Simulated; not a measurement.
## The In2O2 bilayer (AB) between two gates

Aim: charge, voltage and capacitance of the In2O2 bilayer (AB) in a field-effect set-up.

Main program and level: unnamed code; plane-wave DFT, PBE-D3(BJ), built-in PAW, in the first sound run; inputs show where later runs differ.

Report form: the programs' logs are mostly left out.

### Step 1. Set-up

The cell holds 8 atoms: 4 O and 4 In. Cell: a = 3.292 Å, b = 3.292 Å, c = 55.447 Å, α = 90.0°, β = 90.0°, γ = 120.0°. Regions: layer 1: In2O2, 4 atoms (2 O and 2 In); layer 2: In2O2, 4 atoms (2 O and 2 In). Vacuum lies along c.

### Step 2. Relaxation

The starting cell is a guess, so the in-plane lattice and the atoms are relaxed first, with the slab cut off from its images along the normal.

input.yaml

```yaml
crystal:
  lattice:
    - [3.2916, 0.0, 0.0]
    - [-1.6458, 2.8506092191, 0.0]
    - [0.0, 0.0, 55.4472746957]
  atoms:
    - { symbol: O, position: [0.3333333333, 0.6666666667, 0.3895592726] }
    - { symbol: In, position: [0.0, 0.0, 0.4060942363] }
    - { symbol: In, position: [0.0, 0.0, 0.4573140666] }
    - { symbol: O, position: [0.3333333333, 0.6666666667, 0.4738490303] }
    - { symbol: O, position: [0.6666666667, 0.3333333333, 0.5261509697] }
    - { symbol: In, position: [0.3333333333, 0.6666666667, 0.5426859334] }
    - { symbol: In, position: [0.3333333333, 0.6666666667, 0.5939057637] }
    - { symbol: O, position: [0.6666666667, 0.3333333333, 0.6104407274] }
  periodic: [true, true, false]
kpoints:
  mp_grid: { grid: [12, 12, 1] }
hamiltonian:
  xc: pbe
  dispersion: d3bj
scf:
  occupations: { method: fermi_dirac, width: 0.05 }
  convergence: { dr2_threshold: 1.0e-09 }
relax:
  f_tol: 0.004
  max_steps: 90
  cell: {}
output:
  write_potential: true
  write_density: true
  volumetric_format: npy
```

Run with:

```sh
> dft run input.yaml --threads 4 --pin off --max-ram 12288MiB --backend cpu --events-out ev --progress --plain --runs-dir out
```

It took 3.3 min on 4 threads of Arm Neoverse V1, shared host; peak memory 1.2 GiB; 13 min of CPU time.

Step by step:

```
step  energy less that of the first step (eV)  largest force component (eV/Å)  volume (Å³)
   1                                   0.0000                          0.2700       520.27
   2                                  -0.2876                          0.1580       564.55
   3                                  -0.3409                          0.1921       563.56
   4                                  -0.3919                          0.1141       563.78
   5                                  -0.4045                          0.0738       567.08
   6                                  -0.4046                          0.1111       572.28
   7                                  -0.4073                          0.0117       571.02
   8                                  -0.4073                          0.0007       571.07
  9*                                  -0.4639                          0.0029       571.07
  10                                  -0.4632                          0.0081       575.69
  11                                  -0.4632                          0.0069       575.72
  12                                  -0.4632                          0.0005       575.72
 13*                                  -0.4662                          0.0005       575.72
```

Relaxation steps marked * repeat the geometry before them on a plane-wave basis chosen anew for their cell, so energy and pressure can jump there.

The run keeps the 6 symmetry operations that it works with, so distortions that break them were not tested.

```
cell as run  before  after  change
      a (Å)   3.292  3.463  +5.2 %
      b (Å)   3.292  3.463  +5.2 %
```

The atoms that moved most (Å, along periodic axes as changes of fractional coordinates times the final cell, across vacuum about the mean position):

```
atom     dx     dy      dz  length
  O8  0.000  0.000  -0.742   0.742
  O1  0.000  0.000   0.737   0.737
 In6  0.000  0.000  -0.604   0.604
 In7  0.000  0.000  -0.599   0.599
 In2  0.000  0.000   0.589   0.589
 In3  0.000  0.000   0.588   0.588
  O4  0.000  0.000   0.439   0.439
  O5  0.000  0.000  -0.409   0.409
```

Numbers from this step:

- energy at zero smearing: -24661.3690 eV

The lattice constant a goes from 3.292 to 3.463 Å.

### Step 3. Gated layer, added electrons 0, start network

The slab is cut off from its images along the normal. A charged sheet stands for each gate, the layer takes the opposite charge, and a barrier ahead of the sheet keeps electrons from leaking to it. The uncharged case sets the zero; a dense mesh is needed because few carriers fill a small part of the zone.

The cell differs from the one that the last finished run ended in (c 55.447 → 52.969 Å).

input.yaml

```yaml
crystal:
  lattice:
    - [3.4625899848, 0.0, 0.0]
    - [-1.7312949924, 2.9986908897, 0.0]
    - [0.0, 0.0, 52.9686126976]
  atoms:
    - { symbol: O, position: [0.3333333333, 0.6666666667, 0.3983491152] }
    - { symbol: In, position: [0.0, 0.0, 0.4128722935] }
    - { symbol: In, position: [0.0, 0.0, 0.4664573873] }
    - { symbol: O, position: [0.3333333333, 0.6666666667, 0.4809653676] }
    - { symbol: O, position: [0.6666666667, 0.3333333333, 0.5197056758] }
    - { symbol: In, position: [0.3333333333, 0.6666666667, 0.533330418] }
    - { symbol: In, position: [0.3333333333, 0.6666666667, 0.587033226] }
    - { symbol: O, position: [0.6666666667, 0.3333333333, 0.6016508848] }
  periodic: [true, true, false]
  symmetry: { detect: true }
kpoints:
  mp_grid: { grid: [36, 36, 1] }
  band_path:
    path: [[0, 0, 0], [0.5, 0, 0], [0.33333333, 0.33333333, 0], [0, 0, 0]]
    npoints: 16
hamiltonian:
  xc: pbe
  dispersion: d3bj
scf:
  occupations: { method: fermi_dirac, width: 0.05 }
  convergence: { dr2_threshold: 1.0e-10 }
output:
  forces: true
  eigenvalues: true
  dos: { projected: true, e_range: [-3, 3], de: 0.01 }
  write_potential: true
  write_density: true
  volumetric_format: npy
  elf: true
external_charges:
  - { charge: 0, barrier: 10, axis: 3, height: 35.369, sigma: 0.25 }
  - { charge: 0, barrier: 10, axis: 3, height: 17.6, sigma: 0.25 }
```

The job ended after 2.8 min (4 threads; peak memory 2.4 GiB; 11 min of CPU time).

Numbers from this step:

| Property | Result |
| --- | --- |
| energy at zero smearing | -24661.3682 eV |
| potential beyond the upper barrier and gate, less the barrier, from the Fermi level | 6.269 eV |

Running mean over a fixed 2.5 Å (it still follows the layers) of the planar mean; beyond a gate it holds the 10 eV model barrier. The electron's electrostatic potential energy less the Fermi level by z:

z (Å), electron's electrostatic potential energy less the Fermi level (eV) and a bar from the least value:
```
        4       15.9 ##############################
        5       15.9 ##############################
        6       15.9 ##############################
        7       15.9 ##############################
        8       15.9 ##############################
        9       15.9 ##############################
       10       15.9 ##############################
       11       15.9 ##############################
       12       15.9 ##############################
       13       15.9 ##############################
       14       15.9 ##############################
       15       15.9 ##############################
       16       15.9 #############################
       17       13.3 ##########################
       18        9.3 #####################
       19        5.9 ################
       20        2.6 ############
       21       -3.9 ###
       22       -6.0 
       23       -2.9 ####
       24       -4.2 ###
       25       -6.1 
       26       -2.5 #####
       27       -2.5 #####
       28       -5.8 
       29       -3.7 ###
       30       -2.6 #####
       31       -5.7 
       32       -3.3 ####
       33        3.2 ############
       34        6.3 #################
       35        9.8 #####################
       36       13.8 ###########################
       37       16.2 ##############################
       38       16.3 ##############################
       39       16.3 ##############################
       40       16.3 ##############################
       41       16.3 ##############################
       42       16.3 ##############################
       43       16.3 ##############################
       44       16.3 ##############################
       45       16.3 ##############################
       46       16.3 ##############################
       47       16.3 ##############################
       48       16.3 ##############################
       49       16.3 ##############################
```

The density of states has structure finer than the step of the table below, so its rows give means over 0.2 eV, whole bins alone (the curve runs from -3 to 1.99 eV). Peaks (eV: height): -2.67: 17.3, -2.52: 20.2, -2.28: 13.3, -2.14: 15.7, -2.01: 13.8, -0.80: 9.75, -0.28: 14.2.

Table of density of states by energy, zero at the Fermi level; means over each step:

```
energy (eV)  density of states (states/eV a cell)
       -2.8                                  8.77
       -2.6                                  11.2
       -2.4                                  9.04
       -2.2                                  8.29
       -2.0                                  6.37
       -1.8                                 0.262
       -1.6                                0.0942
       -1.4                                 0.223
       -1.2                                 0.456
       -1.0                                  1.02
       -0.8                                  5.75
       -0.6                                  3.43
       -0.4                                  3.68
       -0.2                                  5.22
        0.0                                 0.499
        0.2                                 0.172
        0.4                                 0.193
        0.6                                 0.215
        0.8                                 0.243
        1.0                                 0.531
        1.2                                 0.577
        1.4                                 0.616
        1.6                                 0.660
        1.8                                 0.984
```

Projected DOS per atom over height of the atomic layer and energy from the Fermi level. Layers: O In In O O In In O from below.

Ten even steps from '0' (0.00 states/eV) to '9' (2.94 states/eV), each cell a mean:
```
00000000
00000000
00000000
00000000
00000000
00000000
00000000
00000000
00000000
00002332
00004224
23320000
42230000
00000000
00000000
00000000
00000000
00016008
20039119
90055018
91056118
71054114
```
Columns: height of the atomic layer (Å) from 21.1 to 31.9 (not evenly spaced); rows upwards: energy from the Fermi level (eV) from -2.98 to 1.97.

The electronic bands at the labelled points (eV, zero at the Fermi level):

```
  point  band 35  band 36  band 37  band 38  band 39  band 40  band 41  band 42
      Γ    -1.84    -1.84    -1.73    -0.80    -0.21     0.90     2.94     3.57
halfway    -2.27    -2.18    -0.86    -0.42     1.70     2.26     3.83     4.50
      M    -2.53    -2.17    -0.75    -0.29     1.80     2.27     3.68     4.07
halfway    -2.35    -2.05    -0.62    -0.20     2.30     2.73     4.10     4.53
      K    -2.28    -1.98    -0.52    -0.06     2.84     3.26     3.99     4.45
halfway    -2.52    -2.07    -0.79    -0.37     2.17     2.68     4.15     4.57
      Γ    -1.84    -1.84    -1.73    -0.80    -0.21     0.90     2.94     3.57
```

Valence density in the ca plane at fractional y = 0.667, with atoms of O and In within 0.2 Å of it. It is the smooth field of the valence electrons, not physical close to the nuclei.

Values in units of 1e0 e/Å³, 5 rows by 16 columns, each cell a mean:
```
0.0 0.0 0.0 0.0 0.0 0.0 0.0 0.1 0.4 0.2 0.2 0.4 0.1 0.1 0.3 0.1
0.0 0.0 0.0 0.0 0.0 0.0 0.0 0.2 0.3 0.1 0.1 0.3 0.2 0.1 0.3 0.2
0.0 0.0 0.0 0.0 0.0 0.0 0.1 2.2 1.1 0.1 0.1 1.1 2.3 0.2 2.9 2.6
0.0 0.0 0.0 0.0 0.0 0.0 0.1 3.8 1.7 0.1 0.1 1.7 3.8 0.2 4.8 4.2
0.0 0.0 0.0 0.0 0.0 0.0 0.0 0.5 0.4 0.1 0.1 0.4 0.5 0.1 0.7 0.6
```
Columns run along c (16.0 Å, from fractional 0.25 to 0.56 of the cell), rows up along a (3.5 Å). Atoms in or near the plane, at fractional coordinates: O at (0.40, 0.33), O at (0.48, 0.33), In at (0.53, 0.33).

ELF in the ca plane at fractional y = 0.667, with atoms of O and In within 0.2 Å of it. It is the smooth field of the valence electrons, not physical close to the nuclei.

Values, 5 rows by 16 columns, each cell a mean:
```
0.00 0.00 0.00 0.00 0.00 0.00 0.02 0.09 0.21 0.35 0.36 0.21 0.08 0.22 0.39 0.13
0.00 0.00 0.00 0.00 0.00 0.01 0.10 0.30 0.21 0.28 0.28 0.21 0.25 0.13 0.24 0.20
0.00 0.00 0.00 0.00 0.00 0.04 0.40 0.76 0.58 0.10 0.10 0.57 0.74 0.19 0.15 0.19
0.00 0.00 0.00 0.00 0.00 0.05 0.47 0.71 0.64 0.09 0.08 0.63 0.70 0.25 0.12 0.14
0.00 0.00 0.00 0.00 0.00 0.02 0.21 0.54 0.32 0.19 0.20 0.32 0.49 0.11 0.18 0.24
```
Columns run along c (16.0 Å, from fractional 0.25 to 0.56 of the cell), rows up along a (3.5 Å). Atoms in or near the plane, at fractional coordinates: O at (0.40, 0.33), O at (0.48, 0.33), In at (0.53, 0.33).

Electrostatic potential energy in the ca plane at fractional y = 0.667, with atoms of O and In within 0.2 Å of it. With pseudopotentials it is smooth inside the atoms' cores, unlike the true potential.

Ten even steps from '0' (-46 eV) to '9' (10 eV), each cell a mean:
```
99999999999988888887766556777655667787777777
99999999999988888887765556777655567787777777
99999999999988888887776666777666677787776677
99999999999988888888777777777776667777653346
99999999999988888887313777777777313777520014
99999999999988888886000577777775000577400003
99999999999988888886101677777776101677410003
99999999999988888887646777777777646777631125
99999999999988888888776667777766677777765567
```
Columns run along c (16.0 Å, from fractional 0.25 to 0.56 of the cell; values clipped at the 3rd and 97th percentile), rows up along a (3.5 Å). Atoms in or near the plane, at fractional coordinates: O at (0.40, 0.33), O at (0.48, 0.33), In at (0.53, 0.33).

There is no gap.

### Step 4. Gated layer, added electrons 1×10¹³ per cm², start atoms

input.yaml, the sections that differ from step 3:

```yaml
total_charge: -0.010384
kpoints:
  mp_grid: { grid: [36, 36, 1] }
output:
  forces: true
  eigenvalues: true
  write_potential: true
  write_density: true
  volumetric_format: npy
external_charges:
  - { charge: 0, barrier: 10, axis: 3, height: 35.369, sigma: 0.25 }
  - { charge: 0.005192, axis: 3, height: 36.869, sigma: 0.5 }
  - { charge: 0, barrier: 10, axis: 3, height: 17.6, sigma: 0.25 }
  - { charge: 0.005192, axis: 3, height: 16.1, sigma: 0.5 }
# crystal, hamiltonian, scf: as in step 3
```

Wall time 3 min (4 threads); peak memory 2.4 GiB.

This step gave:

```yaml
energy_at_zero_smearing: -24661.4298 eV
potential_beyond_the_upper_barrier_and_gate_less_the_barrier_from_the_fermi_level: 5.861 eV
```

Against the uncharged case this takes +0.42 V.

### Step 5. Gated layer, added electrons 2×10¹³ per cm², start atoms

input.yaml: that of step 4 with these lines changed.

```diff
@@ -16,3 +16,3 @@
   symmetry: { detect: true }
-total_charge: -0.010384
+total_charge: -0.020766
 kpoints:
@@ -33,4 +33,4 @@
   - { charge: 0, barrier: 10, axis: 3, height: 35.369, sigma: 0.25 }
-  - { charge: 0.005192, axis: 3, height: 36.869, sigma: 0.5 }
+  - { charge: 0.010383, axis: 3, height: 36.869, sigma: 0.5 }
   - { charge: 0, barrier: 10, axis: 3, height: 17.6, sigma: 0.25 }
-  - { charge: 0.005192, axis: 3, height: 16.1, sigma: 0.5 }
+  - { charge: 0.010383, axis: 3, height: 16.1, sigma: 0.5 }
```

It took 3 min on 4 threads; peak memory 2.4 GiB; 12 min of CPU time.

Against the uncharged case this takes +0.84 V.

### Step 6. Gated layer, added electrons 4×10¹³ per cm², start atoms

input.yaml: that of step 5 with these lines changed.

```diff
@@ -16,3 +16,3 @@
   symmetry: { detect: true }
-total_charge: -0.020766
+total_charge: -0.041532
 kpoints:
@@ -33,4 +33,4 @@
   - { charge: 0, barrier: 10, axis: 3, height: 35.369, sigma: 0.25 }
-  - { charge: 0.010383, axis: 3, height: 36.869, sigma: 0.5 }
+  - { charge: 0.020766, axis: 3, height: 36.869, sigma: 0.5 }
   - { charge: 0, barrier: 10, axis: 3, height: 17.6, sigma: 0.25 }
-  - { charge: 0.010383, axis: 3, height: 16.1, sigma: 0.5 }
+  - { charge: 0.020766, axis: 3, height: 16.1, sigma: 0.5 }
```

Run time: 2.9 min. Hardware: 4 threads; peak memory 2.4 GiB; 12 min of CPU time.

Against the uncharged case this takes +1.68 V.

### Step 7. Gated layer, added electrons 7×10¹³ per cm², start atoms

input.yaml: that of step 6 with these lines changed.

```diff
@@ -16,3 +16,3 @@
   symmetry: { detect: true }
-total_charge: -0.041532
+total_charge: -0.072682
 kpoints:
@@ -33,4 +33,4 @@
   - { charge: 0, barrier: 10, axis: 3, height: 35.369, sigma: 0.25 }
-  - { charge: 0.020766, axis: 3, height: 36.869, sigma: 0.5 }
+  - { charge: 0.036341, axis: 3, height: 36.869, sigma: 0.5 }
   - { charge: 0, barrier: 10, axis: 3, height: 17.6, sigma: 0.25 }
-  - { charge: 0.020766, axis: 3, height: 16.1, sigma: 0.5 }
+  - { charge: 0.036341, axis: 3, height: 16.1, sigma: 0.5 }
```

It took 3.1 min on 4 threads; peak memory 2.4 GiB; 12 min of CPU time.

Against the uncharged case this takes +2.95 V.

### Step 8. Gated layer, added electrons 11×10¹³ per cm², start atoms

input.yaml: that of step 7 with these lines changed.

```diff
@@ -16,3 +16,3 @@
   symmetry: { detect: true }
-total_charge: -0.072682
+total_charge: -0.114216
 kpoints:
@@ -33,4 +33,4 @@
   - { charge: 0, barrier: 10, axis: 3, height: 35.369, sigma: 0.25 }
-  - { charge: 0.036341, axis: 3, height: 36.869, sigma: 0.5 }
+  - { charge: 0.057108, axis: 3, height: 36.869, sigma: 0.5 }
   - { charge: 0, barrier: 10, axis: 3, height: 17.6, sigma: 0.25 }
-  - { charge: 0.036341, axis: 3, height: 16.1, sigma: 0.5 }
+  - { charge: 0.057108, axis: 3, height: 16.1, sigma: 0.5 }
```

It took 3.4 min on 4 threads; peak memory 2.4 GiB.

The electron's electrostatic potential energy less the Fermi level oscillates, so the rows of the table below give means over windows of 2 Å about each position, cut where the curve ends. Its maxima inside the range that stand out by 2 % of the span (Å: eV): 23.2: -3.16, 26.5: -2.13, 29.7: -2.69. Its minima: 21.8: -6.66, 24.7: -6.60, 28.2: -6.28, 31.2: -6.25.

Running mean over a fixed 2.5 Å (it still follows the layers) of the planar mean; beyond a gate it holds the 10 eV model barrier. Table of electron's electrostatic potential energy less the Fermi level by z; means over each step:

```
z (Å)  electron's electrostatic potential energy less the Fermi level (eV)
    4                                                                 11.2
    6                                                                 11.2
    8                                                                 11.2
   10                                                                 11.2
   12                                                                 11.2
   14                                                                 11.2
   16                                                                 11.1
   18                                                                 6.56
   20                                                                0.860
   22                                                                -5.47
   24                                                                -4.76
   26                                                                -3.57
   28                                                                -5.15
   30                                                                -3.79
   32                                                                -3.26
   34                                                                 4.65
   36                                                                 9.89
   38                                                                 11.7
   40                                                                 11.6
   42                                                                 11.6
   44                                                                 11.6
   46                                                                 11.6
   48                                                                 11.6
```

Against the uncharged case this takes +4.69 V.

(Part 1 of 2 ends here.)

[Logs are printed without paths, hosts, clocks, repeated set-up lines and the standing remarks that a program may print on its own settings, such as how far it seeks lower states.]

[Hosts, paths, dates, database ids (printed as entryN), source tags and the programs' standing remarks are cut or masked in the printed files.]

[Maps of the electrostatic potential energy from the program leave out the sawtooth potential of an applied field or a dipole correction, so their vacuum need not be flat; planar profiles and work functions include it.]
